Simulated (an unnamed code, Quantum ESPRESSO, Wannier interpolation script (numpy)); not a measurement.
# 1 ML V on Re(0001), fcc site, 1 substrate layers: anisotropy of the anomalous Hall effect

The moments of 1 ML V on Re(0001), fcc site, 1 substrate layers are set along different axes. Does the Hall vector follow them, and does its size change?

Program: the unnamed code. Level of theory: PBE, plane waves, spinors with spin–orbit coupling; Wannier interpolation. Results are calculated unless marked as measured.

### Step 1. Starting point

The cell holds 2 atoms: 1 Re and 1 V. Its edges and angles: a = 2.761 Å, b = 2.761 Å, c = 16.205 Å, α = 90.0°, β = 90.0°, γ = 120.0°. pseudomorphic film on a typed substrate lattice, hard-sphere layer spacings, unrelaxed, 14 A of vacuum. Vacuum lies along c.

 

### Step 2. SCF on spinors, the unnamed code

Without spin–orbit coupling the anomalous Hall conductivity of a collinear magnet vanishes, so the run uses two-component states. It also sets the energy scale for the windows of the Wannier step. With the coupling on, the direction of the moments lowers the symmetry and decides which components may be finite. A path through the zone is solved too, as a test for the model.

Starting order: parallel moments, majority spin along (0.00, 0.00, 1.00).

The input, input.yaml:

```yaml
crystal:
  lattice:
    - [2.7608, 0.0, 0.0]
    - [-1.3804, 2.390923, 0.0]
    - [0.0, 0.0, 16.204519]
  atoms:
    - { symbol: Re, position: [0.0, 0.0, 0.431978], spin: 1.0, spin_axis: [0.0, 0.0, 1.0] }
    - { symbol: V, position: [0.666667, 0.333333, 0.568022], spin: 1.5, spin_axis: [0.0, 0.0, 1.0] }
kpoints:
  mp_grid: { grid: [9, 9, 1] }
  band_path:
    path:
      - [0.0, 0.0, 0.0]
      - [0.4999999949, 6.8e-09, 0.0]
      - [0.3333333299, 0.3333333436, 0.0]
      - [0.0, 0.0, 0.0]
    npoints: 15
scf:
  occupations: { method: fermi_dirac, width: 0.05 }
  n_extra_bands: 26
  max_iter: 120
hamiltonian:
  xc: pbe
  pseudopotentials: { kind: nc_fr }
magnetization:
  noncollinear: true
  spin_orbit: true
basis:
  ecutwfc: 910.0
output:
  write_bands: true
  eigenvalues: true
checkpoint:
  write: ck
```

Launch:

```console
$ dft run input.yaml --threads 2 --pin off --max-ram 6144MiB --backend cpu --events-out ev --progress --plain --runs-dir out
```

Numbers of over 12 decimals in the logs are rounded to 6 here.

Output:

```text
[...]
k-point 0: bands = [... 24 lower, 1.1568, 1.3946, 1.5257, 1.6782, 1.7147, 2.3278, 2.4674, 2.8874, ... 22 higher]
  k-point 1: bands = [... 24 lower, 1.1693, 1.4498, 1.6767, 1.7159, 1.8803, 1.9758, 2.0307, 2.6502, ... 22 higher]
  k-point 2: bands = [... 24 lower, 0.7832, 1.3859, 1.6258, 2.1048, 2.2006, 2.5699, 2.6543, 2.7640, ... 22 higher]
  k-point 18: bands = [... 24 lower, 0.5532, 0.9302, 1.1323, 1.1964, 2.6298, 2.6724, 3.0982, 3.6314, ... 22 higher]
[key lines of the parts left out:]
SCF converged after 25 iterations
Magnetization: |M| = 1.9477 μB,  M = (+0.0000, +0.0000, +1.9477) μB
Free energy (F): -4372.046557 eV
Fermi energy:    2.171301 eV
```

Run time: 2 min. Hardware: 2 threads of Arm Neoverse V2, shared host; peak memory 1.1 GiB; 4 min of CPU time.

This step gave:

```
Fermi energy  : 2.171 eV
magnetization : 1.948 μB
```

The run ends ferromagnetic; some typed moments changed sign, turned or fell under 0.15 μB.

The cutoff lies under the one recommended for these potentials, to save time; total energies need not be converged at it.

### Step 3. Wannier functions

Hall sums need up to millions of k-points, far too many to solve directly. Wannier functions carry the Hamiltonian from a coarse mesh to any point. States in the frozen window are kept exactly on the mesh, and the wide outer window gives the s and p orbitals states to project on.

Trial orbitals: Re 6s, Re 6p, Re 5d, V 4s, V 4p and V 3d (36 spinor functions). The windows are counted from the Fermi energy of the run before: outer to 38.0 eV above it, frozen to 3.0 eV.

input.yaml, the sections that differ from step 2:

```yaml
kpoints:
  mp_grid: { grid: [9, 9, 1] }
checkpoint:
  read: ck
  post_process_only: true
output:
  wannier:
    kmesh: [6, 6, 1]
    projections:
      - { species: Re, l: s, shell: 6 }
      - { species: Re, l: p, shell: 6 }
      - { species: Re, l: d, shell: 5 }
      - { species: V, l: s, shell: 4 }
      - { species: V, l: p, shell: 4 }
      - { species: V, l: d, shell: 3 }
    seedname: w
    disentanglement: { window: [-5.53, 40.17], frozen_window: [-5.53, 5.17] }
# crystal, scf, hamiltonian, magnetization, basis: as in step 2
```

Output:

```text
[...]
Re: the file doesn't list 6p, so it is added from the neutral free atom
V: the file doesn't list 4p, so it is added from the neutral free atom
[...]
Crystal: 2 atoms, lattice volume = 106.964 Å³
Basis set: ecut = 910 eV, 6643 PW (Γ)
Bands: 54, of which v1, the nominal top of the filled ones, is band 28 counted from 1 (27 counted from 0)
Symmetry: 3 space group operations + 3 with time reversal
[...]
--- Band table (eV; the first three rows and the last of 19) ---
  k-point 0: bands = [... 24 lower, 1.1568, 1.3946, 1.5257, 1.6782, 1.7147, 2.3278, 2.4674, 2.8874, ... 22 higher]
  k-point 1: bands = [... 24 lower, 1.1693, 1.4498, 1.6767, 1.7159, 1.8803, 1.9758, 2.0307, 2.6502, ... 22 higher]
  k-point 2: bands = [... 24 lower, 0.7832, 1.3859, 1.6258, 2.1048, 2.2006, 2.5699, 2.6543, 2.7640, ... 22 higher]
  k-point 18: bands = [... 24 lower, 0.5532, 0.9302, 1.1323, 1.1964, 2.6298, 2.6724, 3.0982, 3.6314, ... 22 higher]
[key lines of the parts left out:]
Magnetization: |M| = 1.9477 μB,  M = (+0.0000, +0.0000, +1.9477) μB
Free energy (F): -4372.046557 eV
Fermi energy:    2.171301 eV
```

Wall time 7.5 min (2 threads); peak memory 2.5 GiB.

The run warns that some states missed the solver's threshold; the test on the path below shows whether that reached the model.

The run wrote the overlaps, projections and energies for the next step.

### Step 4. Sums over the zone

The Berry curvature peaks sharply where spin–orbit coupling splits states near the Fermi energy, so the sum is repeated on finer meshes, and a temperature smooths the occupation step.

A script picks the subspace from the projections, lowers the spread by a short descent, and takes spin and orbital operators from the orthonormalised projections. Pairs of states closer than 0.02 eV are damped in the spin and orbital sums (the key broadening serves the optics alone). Meshes are rounded to multiples of the Wannier mesh, and the results are averaged over the point group, which imposes its zeros and equalities. The tops of the windows are set anew from the energies on the Wannier mesh. The key l_leaves_out drops the listed p shells from the orbital operator. The cell holds 16.2 Å along the normal, vacuum included. Logs give S/cm of that cell; tables and results give the sheet's conductance, and components with a current or field along the normal have no meaning. The axis is that of the majority spin, which the programs print as a positive magnetization.

The input, berry.in:

```
seed = w
model = projections
fermi_energy = 2.17130
temperature = 300
threads = 2
electrons = 12
moments = 0.000 0.000 0.052  0.000 0.000 1.402
meshes = 66 66 1  144 144 1  216 216 1
reduce_mesh = true
outer_window = -5.53 40.14
frozen_window = -5.53 5.17
subspace_iterations = 15
spread_steps = 150
start = atomic
l_leaves_out = 2 5  # p shells of the metals
broadening = 0.1
plane = -0.5 -0.5 -0.0  1 0 0  0 1 0
plane_points = 61
node_window = 0.2
node_mesh = 14
tight_binding_limit = true
bands_file = bands.tsv
path = 0 0 0  0.49999999 6.8e-09 0  0.33333333 0.33333334 0  0 0 0
check_window = 1.5
```

Launch:

```console
$ python berry.py berry.in
```

Output:

```text
Wannier interpolation of Berry-phase quantities

 bands 168, functions 36, k-points 36 (6 6 1), neighbours 8
 states in the outer window: 123 to 151; frozen: 18 to 24
 subspace: Omega_I = 32.6626 A^2 after 15 iterations; least singular value of the projections 5.52e-02; spread descent 150 steps; share on the trial orbitals 0.9618
 total spread 41.8315 A^2
   n      centre (A)                     spread (A^2)
   1   -0.2952   -0.4365    7.4037     1.2473
   2   -0.0018   -0.0204    7.0951     1.0123
   3   -0.1624   -0.4536    6.2095     1.3744
   4    0.1636   -0.4760    6.2203     1.3936
   5    0.4894    0.0351    6.4250     1.3728
   6   -0.4778    0.0249    6.4265     1.3934
[...]
sums are averaged over 6 operations of the point group (3 with time reversal)
 Fermi level of the model for 12 electrons at 300 K: 2.1660 eV (-5 meV from the typed one)

 bands on the path within 1.5 eV of the Fermi level: miss against the run's own, r.m.s. 5.2 meV, largest 31 meV (890 levels)
 model ready after 16 s

 anomalous Hall conductivity at the Fermi level (S/cm)
   mesh            T = 0: yz          zx          xy    |  T: yz          zx          xy       seconds   points summed
   66   66    1          0.0         0.0       771.8  |         0.0         0.0       700.6       4.9      4356
  144  144    1          0.0         0.0       743.5  |         0.0         0.0       700.7       4.4      3924
  216  216    1          0.0         0.0       771.1  |         0.0         0.0       707.4       9.4      8460
 mesh 66 66 1: spin Hall z:xy x:yz y:zx    -223.1       6.5       9.6; orbital    2000.2    -203.5     636.8; Nernst   0.000   0.000  -3.063
 mesh 144 144 1: spin Hall z:xy x:yz y:zx    -213.1       6.0       8.5; orbital    2001.5    -203.3     635.0; Nernst   0.000   0.000  -2.946
 mesh 216 216 1: spin Hall z:xy x:yz y:zx    -213.7       6.1       8.7; orbital    2001.7    -203.3     634.6; Nernst   0.000   0.000  -2.862
 without the off-diagonal position elements, mesh 144 144 1, at T:         0.0         0.0       706.6
 largest part removed by the averaging on the shifted mesh 66 66 1 (noise of model and mesh): ahc 1, shc 15, ohc 9

 at the Fermi level, T = 300 K: states below 12.000, density of states 3.114 /eV a cell
 anomalous Nernst conductivity yz zx xy (A/(m K)):     0.000     0.000    -2.862
 plasma energies xx yy zz (eV):    3.108    3.108    0.000
 spin moment of the model (muB):    0.000    0.000    2.033
 orbital moment about the atoms (muB):   0.0000   0.0000  -0.0683
 spin Hall conductivity ((hbar/e) S/cm); rows current, columns field
   x        78.6        0.0        0.0
             0.0      -78.6        6.1
             0.0       -8.7        0.0
   y         0.0      -78.6       -6.1
           -78.6        0.0        0.0
             8.7        0.0        0.0
   z         0.0     -213.7        0.0
           213.7        0.0        0.0
             0.0        0.0        0.0
 orbital (atom-centred) Hall conductivity ((hbar/e) S/cm); rows current, columns field
   x        78.7        0.0        0.0
             0.0      -78.7     -203.3
             0.0     -634.6        0.0
   y         0.0      -78.7      203.3
           -78.7        0.0        0.0
           634.6        0.0        0.0
   z         0.0     2001.7        0.0
         -2001.7        0.0        0.0
             0.0        0.0        0.0
 Berry curvature dipole D_ab:   0.0000  -0.0016   0.0000   0.0016   0.0000   0.0000   0.0000   0.0000   0.0000

[...]
curvature map on 61 x 61 points: largest |Omega| x y z (A^2)       27.2       26.0      288.3

 touching points of neighbouring bands within 0.2 eV: 0 found (0 s; the search isn't exhaustive)
    k (fractional)              lower band  E-EF (eV)  Chern number

 done after 40 s
```

The job ended after 41 s (2 threads; peak memory 0.64 GiB).

The model follows the run's bands within 1.5 eV of the Fermi energy to 5.2 meV r.m.s. and 31 meV at worst, inside the 50 and 400 meV that were set as limits.

On the meshes from coarse to fine the Hall conductance at 300 K reads 2.930, 2.931 and 2.959 e²/h. The last step changes it by under 1 %, so at the Fermi energy the sum has settled for this model.

On the meshes from coarse to fine the spin Hall component z:xy at 300 K reads -0.933, -0.891 and -0.894 (hbar/e) e²/h. The last step changes it by under 1 %, so at the Fermi energy the sum has settled for this model.

T = 300 K, mesh [216, 216, 1]. The anomalous Hall conductivity, xy by shift of the Fermi energy, zero at the neutral filling:

| shift of the Fermi energy (eV) | anomalous Hall conductivity, xy (e²/h) |
| --- | --- |
| -1.50 | -0.647 |
| -1.40 | -0.301 |
| -1.35 | 0.128 |
| -1.25 | 0.854 |
| -1.20 | 1.17 |
| -1.10 | 0.891 |
| -1.00 | 0.055 |
| -0.95 | -0.191 |
| -0.85 | 0.383 |
| -0.75 | 0.309 |
| -0.70 | 0.283 |
| -0.60 | -0.463 |
| -0.55 | -0.571 |
| -0.45 | -0.801 |
| -0.35 | -1.97 |
| -0.30 | -2.08 |
| -0.20 | -1.18 |
| -0.10 | 0.912 |
| -0.05 | 1.89 |
| 0.00 | 2.96 |
| 0.05 | 3.41 |
| 0.10 | 2.78 |
| 0.20 | 0.819 |
| 0.30 | 0.152 |
| 0.35 | 0.057 |
| 0.45 | -0.81 |
| 0.55 | 0.407 |
| 0.60 | 0.336 |
| 0.70 | -1.79 |
| 0.75 | -3.55 |
| 0.85 | -2.61 |
| 0.95 | -0.394 |
| 1.00 | 0.218 |
| 1.10 | -0.82 |
| 1.20 | -1.96 |
| 1.25 | -1.79 |
| 1.35 | -0.74 |
| 1.40 | -0.284 |
| 1.50 | 0.161 |

T = 300 K, mesh [216, 216, 1]. Spin Hall conductivity, z:xy against shift of the Fermi energy, zero at the neutral filling:

| shift of the Fermi energy (eV) | spin Hall conductivity, z:xy ((hbar/e) e²/h) |
| --- | --- |
| -1.50 | -1.02 |
| -1.40 | -0.683 |
| -1.30 | -0.225 |
| -1.20 | 0.05 |
| -1.10 | -0.054 |
| -1.00 | -0.239 |
| -0.90 | -0.924 |
| -0.80 | -1.02 |
| -0.65 | -0.665 |
| -0.55 | -0.2 |
| -0.45 | -0.655 |
| -0.35 | -0.513 |
| -0.25 | 0.06 |
| -0.15 | -0.261 |
| -0.05 | -0.584 |
| 0.00 | -0.894 |
| 0.05 | -1.14 |
| 0.15 | -0.702 |
| 0.25 | -0.173 |
| 0.35 | -0.023 |
| 0.45 | 0.395 |
| 0.55 | 0.405 |
| 0.65 | -0.369 |
| 0.80 | -1.02 |
| 0.90 | -0.621 |
| 1.00 | 0.036 |
| 1.10 | 0.166 |
| 1.20 | 0.311 |
| 1.30 | 0.276 |
| 1.40 | 0.281 |
| 1.50 | 0.23 |

### Step 5. The state with spin–orbit coupling, the unnamed code

The moments are set along another axis, and the chain is run anew.

Starting order: parallel moments, majority spin along (1.00, 0.00, 0.00).

input.yaml, the sections that differ from step 3:

```yaml
crystal:
  lattice:
    - [2.7608, 0.0, 0.0]
    - [-1.3804, 2.390923, 0.0]
    - [0.0, 0.0, 16.204519]
  atoms:
    - { symbol: Re, position: [0.0, 0.0, 0.431978], spin: 1.0, spin_axis: [1.0, 0.0, 0.0] }
    - { symbol: V, position: [0.666667, 0.333333, 0.568022], spin: 1.5, spin_axis: [1.0, 0.0, 0.0] }
kpoints:
  mp_grid: { grid: [9, 9, 1] }
  band_path:
    path:
      - [0.0, 0.0, 0.0]
      - [0.4999999949, 6.8e-09, 0.0]
      - [0.3333333299, 0.3333333436, 0.0]
      - [0.0, 0.0, 0.0]
    npoints: 15
output:
  write_bands: true
  eigenvalues: true
checkpoint:
  write: ck
# scf, hamiltonian, magnetization, basis: as in step 3
```

Launch:

```console
$ dft run input.yaml --threads 2 --pin off --max-ram 6144MiB --backend cpu --events-out ev --progress --plain --runs-dir out
```

Output:

```text
[...]
Crystal: 2 atoms, lattice volume = 106.964 Å³
Basis set: ecut = 910 eV, 6643 PW (Γ)
Bands: 54, of which v1, the nominal top of the filled ones, is band 28 counted from 1 (27 counted from 0)
Symmetry: 2 space group operations
[...]
k-points: 45 of 81
Projection manifold: j_resolved (fully-relativistic pseudo-atomic orbitals)
[...]
k-point 0: bands = [... 24 lower, 1.1532, 1.4621, 1.4628, 1.6975, 1.6980, 2.3335, 2.4679, 2.8814, ... 22 higher]
  k-point 1: bands = [... 24 lower, 1.1020, 1.4737, 1.6055, 1.7758, 1.8954, 2.0595, 2.0609, 2.6511, ... 22 higher]
  k-point 2: bands = [... 24 lower, 0.7343, 1.3885, 1.6917, 2.1737, 2.2212, 2.5394, 2.6421, 2.7041, ... 22 higher]
  k-point 44: bands = [... 24 lower, 1.3789, 1.5128, 1.8061, 1.9337, 2.3668, 2.9281, 3.3137, 3.7099, ... 22 higher]
[key lines of the parts left out:]
SCF converged after 25 iterations
Magnetization: |M| = 1.9654 μB,  M = (+1.9654, -0.0000, +0.0000) μB
Free energy (F): -4372.045936 eV
Fermi energy:    2.169938 eV
```

Run time: 3.7 min. Hardware: 2 threads; peak memory 1.4 GiB.

This step gave:

| Property | Result |
| --- | --- |
| Fermi energy | 2.170 eV |
| magnetization | 1.965 μB |

The run ends ferromagnetic; some typed moments changed sign, turned or fell under 0.15 μB.

[end of part 1 of 2]

[Logs and program files are shortened in this print: banners, set-up blocks, solver, clock and traceback lines can be left out without a mark of their own.]

[Logs are printed without paths, hosts, clocks, repeated set-up lines and the standing remarks that a program may print on its own settings, such as how far it seeks lower states.]

[Hosts, paths, dates, database ids (printed as entryN), source tags and the programs' standing remarks are cut or masked in the printed files.]

[Where a cell is said to come from a database of computed structures, the database is the Materials Project.]

[Lattice constants of own cells that a recipe calls measured were typed without a cited source.]

[This study's Quantum ESPRESSO runs used version 7.5.]
